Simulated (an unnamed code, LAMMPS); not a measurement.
# C in place of B at several sites of glassy B2O3 (130 atoms), part 2 of 3

At which site of glassy B2O3 (130 atoms) does C in place of B cost least, and what about the site decides it?

unnamed code; Kohn-Sham DFT, RPBE, PAW (set soft_2), plane waves.

The cell: 52 B and 78 O. The quench rate of 20 K/ps is orders of magnitude faster than experiment. The network of bonds at the start is that of the classical potential that made the cell. Only the Γ point is sampled, in a cell whose shortest periodic width is 11 Å.

So far. Step 2 (Single point at the start): The r.m.s. force at the start is 0.86 eV/Å. Step 3 (Relaxation): The relaxation converged after 22 steps, 14.9 eV below its start, with a largest force component of 0.043 eV/Å.

**4. Single point at the relaxed geometry**

The electronic structure is read at the final geometry, in a run of its own.

input.yaml reads:

```yaml
crystal:
  lattice:
    - [11.43473, 0.0, 0.0]
    - [0.0, 11.43473, 0.0]
    - [0.0, 0.0, 11.43473]
  atoms:
    - { symbol: B, position: [0.51981, 0.68493, 0.97859] }
    - { symbol: B, position: [0.4156, 0.24709, 0.61565] }
    - { symbol: B, position: [0.27797, 0.5313, 0.53514] }
    - { symbol: B, position: [0.74982, 0.22418, 0.88011] }
    - { symbol: B, position: [0.14038, 0.21948, 0.25811] }
    - { symbol: B, position: [0.88521, 0.71922, 0.9601] }
    [... 118 atom lines left out ...]
    - { symbol: O, position: [0.09505, 0.29656, 0.62682] }
    - { symbol: O, position: [0.79281, 0.53261, 0.79793] }
    - { symbol: O, position: [0.9521, 0.92868, 0.16982] }
    - { symbol: O, position: [0.01195, 0.21717, 0.88482] }
    - { symbol: O, position: [0.17598, 0.00198, 0.69949] }
    - { symbol: O, position: [0.78643, 0.89841, 0.62823] }
kpoints:
  mp_grid: { grid: [1, 1, 1] }
hamiltonian:
  xc: rpbe
scf:
  occupations: { method: gaussian, width: 0.05 }
output:
  forces: true
  stress: true
  populations: intrinsic
  dos:
    method: { smearing: { sigma: 0.15 } }
    de: 0.1
    projected: { site_lists: { B: [B], O: [O] } }
  eigenvalues: true
  write_density: true
  write_potential: true
  volumetric_format: npy
  elf: true
```

Started as:

```bash
$ dft run input.yaml --threads 4 --pin off --max-ram 12288MiB --backend cpu --events-out ev --progress --plain --runs-dir out
```

Numbers of over 12 decimals in the logs are rounded to 6 here.

Log:

```text
[...]
Crystal: 130 atoms, lattice volume = 1495.126 Å³
Basis set: ecut = 420 eV, 29279 PW (Γ), exchange–correlation on 160×160×160 points (8 copies of the dense FFT grid, shifted against one another)
Bands: 442, of which v1, the nominal top of the filled ones, is band 312 counted from 1 (311 counted from 0)
Symmetry: 1 space group operations
[...]
k-points: 1
[...]
SCF iter   1: F=—  HF=-52671.934454 eV  |F-HF|=—  |Δ(HF+E_count)|=         —  Δρ=3.93e-3  dr2=1.46e-1  ethr=1.77e-3  ⟨swp⟩=6.0  Hψ=1923  notcnv=0  defer=75
[...]
SCF iter   9: F=-52671.992458 eV  HF=-52671.992458 eV  |F-HF|=2.14e-9  |Δ(HF+E_count)|=   1.32e-8  Δρ=9.79e-7  dr2=1.08e-8  ethr=1.60e-11  ⟨swp⟩=8.0  Hψ=2276  notcnv=0
SCF 1 converged in 9 iterations: F = -52671.992458 eV  dr2 = 1.08e-8
[...]
SCF converged after 9 iterations
Free energy (F): -52671.992458 eV
[...]
Internal energy: -52671.992458 eV  (E = F + TS)
E sigma→0 (E₀):  -52671.992458 eV
Fermi energy:    3.946983 eV
[...]
--- Forces (eV/Å), atoms counted from 1 ---
  atom   1  B     -0.02797124    -0.02352821     0.01085577
  atom   2  B     -0.00776401     0.02256106     0.01401066
  atom   3  B     -0.00955200     0.00851638     0.01188615
  atom   4  B     -0.00484784    -0.00391162    -0.00949429
  atom   5  B     -0.00993417    -0.00895034    -0.02336635
  atom   6  B     -0.00442705    -0.00036124    -0.01687659
  atom   7  B      0.01085064    -0.00592796     0.02105493
  atom   8  B      0.00492633     0.00083540     0.00880074
  atom   9  B     -0.00978595     0.03463871     0.00961840
  atom  10  B     -0.00427303    -0.01355387    -0.01043841
  atom  11  B     -0.00531928     0.02407717    -0.01409108
  atom  12  B      0.01694167     0.01583697    -0.01079331
  atom  13  B      0.01162627    -0.02257122    -0.01348304
  atom  14  B     -0.02809480     0.00359682    -0.02526080
[...]
atom 129  O      0.01811234    -0.00251917    -0.01711244
  atom 130  O      0.00498448     0.00590995    -0.00507526
  max |Σ_I F_I| component: 3.81e-5 eV/Å
--- Stress (GPa, compression-positive) ---
        2.544715       0.775986      -0.226123
        0.775991      -1.817453      -0.842362
       -0.226153      -0.842366       0.795326
  P = ⅓ Tr σ = 0.5075 GPa (5.075 kbar)
--- Band table (eV) ---
[...]
--- intrinsic populations: 130 sites ---
  site symbol       q [e]
     0      B      2.3537
     1      B      2.3297
     2      B      2.3189
[...]
129      O      6.4400
  spilling = 0.000000 (of n_electrons = 624.000000)
```

It took 38 s on 4 threads of Intel Xeon at 2.80GHz (Skylake/Cascade Lake), shared host; peak memory 2.1 GiB; 2.3 min of CPU time.

Read from the output:

| Quantity | Value |
| --- | --- |
| free energy | -52671.9925 eV |
| free energy per atom | -405.1692 eV/atom |
| SCF cycles | 9 |
| pressure | 0.5075 GPa |
| r.m.s. force component | 0.01127 eV/Å |
| longest force | 0.04924 eV/Å |
| Fermi energy | 3.947 eV |
| gap (highest filled to lowest empty level) | 5.718 eV |

Intrinsic-atomic-orbital charges by element:

| element | coordination | atoms | mean charge (e) | spread | least | most |
| --- | --- | --- | --- | --- | --- | --- |
| B | all | 52 | 0.668 | 0.0121 | 0.642 | 0.693 |
| O | all | 78 | -0.446 | 0.0136 | -0.474 | -0.413 |

States in the cell by windows of 1 eV, zero at the Fermi level; the larger projections on atomic orbitals stand beside the total:

| from (eV) | to (eV) | total | O p | B p |
| --- | --- | --- | --- | --- |
| -14 | -13 | 0.0 | 0.0 | 0.0 |
| -13 | -12 | 7.2 | 5.3 | 0.2 |
| -12 | -11 | 34.6 | 24.8 | 2.7 |
| -11 | -10 | 33.1 | 23.1 | 5.5 |
| -10 | -9 | 55.6 | 37.9 | 14.7 |
| -9 | -8 | 25.4 | 17.5 | 7.1 |
| -8 | -7 | 15.4 | 10.2 | 4.6 |
| -7 | -6 | 44.4 | 31.9 | 10.6 |
| -6 | -5 | 60.8 | 49.2 | 8.5 |
| -5 | -4 | 87.1 | 79.6 | 4.3 |
| -4 | -3 | 95.6 | 92.0 | 1.5 |
| -3 | -2 | 8.7 | 8.4 | 0.1 |
| -2 | 2 | 0.0 | 0.0 | 0.0 |
| 2 | 3 | 3.8 | 0.5 | 3.1 |
| 3 | 4 | 26.8 | 4.0 | 19.9 |
| 4 | 5 | 38.2 | 7.0 | 24.1 |

Between -24 and -14 eV lie 156 more states.

The levels nearest the highest filled one (over half full), pooled over k-points and spins:

| level less the highest filled one (eV) | occupation |
| --- | --- |
| -0.171 | 2 |
| -0.131 | 2 |
| -0.108 | 2 |
| -0.0635 | 2 |
| -0.0457 | 2 |
| 0 | 2 |
| 5.72 | 0 |
| 5.81 | 0 |
| 5.97 | 0 |
| 6.13 | 0 |
| 6.18 | 0 |
| 6.21 | 0 |

ELF in the ac plane at fractional y = 0.093, with atoms of B and O within 0.2 Å of it. It is the smooth field of the valence electrons, not physical close to the nuclei.

Ten even steps from '_' (0.00) to '@' (0.87), each cell a mean:
```
%%%%##++::________..==**++----++##**::__--****==::..______::++##
....::--..__________::--::--++%%@@%%--__..--==--..________..::::
----==--..____________..::--**%%%%##--______________________::--
++**++--..________________::--++++--..________::++**++::____..--
====--..______________________....________..==%%@@@@%%==______::
....____..--++==::________________________::**%%@@%%**::________
______..++##%%**--________________________..--====--..::----..__
______::++##**==..________________________________..==##%%%%**::
..______..::..__________________________________..==####**%%@@**
..__________..::..________..::::..______________..==%%####@@@@##
________--**%%%%##==______::------::..______::--::::--**%%@@%%++
______..==%%@@@@@@##::__..--++==----::____..==****==....::----..
______..::++##%%%%**..__..----..__..::..__..++##%%##++::________
__..--====----====::______::----++**++::____--**%%%%**--..______
__--**%%@@%%++::..________--**@@@@%%%%**..__..----..::====--..__
__--**%%@@@@##--..______..==%%@@++++%%##::____::--++%%@@%%##==__
__::==****++--..__________==##@@%%%%%%++..____..++%%@@**%%@@##..
____..::..________________..--**##**==--::::____--%%@@##@@@@**..
__________::==++==::__________..::--**%%%%##==__..++%%@@%%**::__
________::**%%%%**--..__________--##@@####@@##::____--==--..____
==--::__..++####--....::::..____::##%%####@@##--______________::
@@@@##::__..--::__..--****++::____--##%%@@##==::..________::**%%
##%%@@**..________::**%%@@%%==______::====____::::..______++%%@@
##%%@@##::________::**@@@@##::......__..--======::..______==%%@@
```
Columns run along a (11.4 Å), rows up along c (11.4 Å). Atoms in or near the plane, at fractional coordinates: B at (0.02, 0.92), B at (0.50, 0.46), B at (0.68, 0.05), O at (0.88, 0.62), O at (0.62, 0.16), O at (0.02, 0.04), O at (0.52, 0.34), O at (0.86, 0.29).

Valence density in the ac plane at fractional y = 0.093, with atoms of B and O within 0.2 Å of it. It is the smooth field of the valence electrons, not physical close to the nuclei.

Values in e/Å³, 13 rows by 16 columns, each cell a mean:
```
1.0 0.4 0.0 0.0 0.1 0.4 0.5 0.5 0.4 0.1 0.2 0.3 0.1 0.0 0.0 0.4
0.6 0.3 0.0 0.0 0.0 0.0 0.1 0.3 0.2 0.0 0.0 0.1 0.1 0.1 0.0 0.2
0.2 0.1 0.0 0.0 0.0 0.0 0.0 0.0 0.0 0.0 0.0 0.2 0.7 0.3 0.0 0.1
0.0 0.0 0.1 0.1 0.0 0.0 0.0 0.0 0.0 0.0 0.0 0.1 0.3 0.3 0.2 0.1
0.0 0.0 0.1 0.1 0.0 0.0 0.0 0.0 0.0 0.0 0.0 0.0 0.2 2.1 3.8 0.4
0.0 0.0 0.1 0.4 0.2 0.0 0.1 0.2 0.2 0.0 0.0 0.1 0.2 1.3 2.2 0.3
0.0 0.1 0.4 1.4 0.5 0.0 0.1 0.5 0.5 0.1 0.0 0.3 0.7 0.2 0.1 0.0
0.0 0.4 0.8 0.4 0.1 0.0 0.1 0.6 1.5 0.4 0.1 0.3 0.9 0.5 0.1 0.0
0.1 0.7 1.1 0.3 0.0 0.0 0.1 1.2 5.3 1.3 0.1 0.1 0.6 2.2 1.2 0.1
0.0 0.1 0.1 0.1 0.0 0.0 0.0 0.2 0.9 0.6 0.2 0.1 0.4 3.4 2.3 0.1
0.0 0.0 0.1 0.3 0.1 0.0 0.0 0.0 0.3 2.9 2.9 0.3 0.1 0.2 0.1 0.0
1.0 0.2 0.1 0.1 0.1 0.2 0.3 0.1 0.1 1.6 2.1 0.4 0.1 0.0 0.0 0.3
4.7 0.9 0.0 0.0 0.1 1.0 1.2 0.2 0.1 0.1 0.5 0.6 0.2 0.0 0.1 1.4
```
Columns run along a (11.4 Å), rows up along c (11.4 Å). Atoms in or near the plane, at fractional coordinates: B at (0.02, 0.92), B at (0.50, 0.46), B at (0.68, 0.05), O at (0.88, 0.62), O at (0.62, 0.16), O at (0.02, 0.04), O at (0.52, 0.34), O at (0.86, 0.29).

Between filled and empty levels lie 5.72 eV (at Γ alone); a semilocal functional tends to put such gaps too low. In a disordered cell it changes from sample to sample, and tail or defect levels can set it. Mean intrinsic-atomic-orbital charges: B +0.67, O -0.45 e. The largest share in the top eV of filled states is O p (97 % of the projected weight), and in the lowest eV of empty states B p (78 % of the projected weight).

[end of part 2 of 3]

[Logs are printed without paths, hosts, clocks, repeated set-up lines and the standing remarks that a program may print on its own settings, such as how far it seeks lower states.]

[Hosts, paths, dates, database ids (printed as entryN), source tags and the programs' standing remarks are cut or masked in the printed files.]
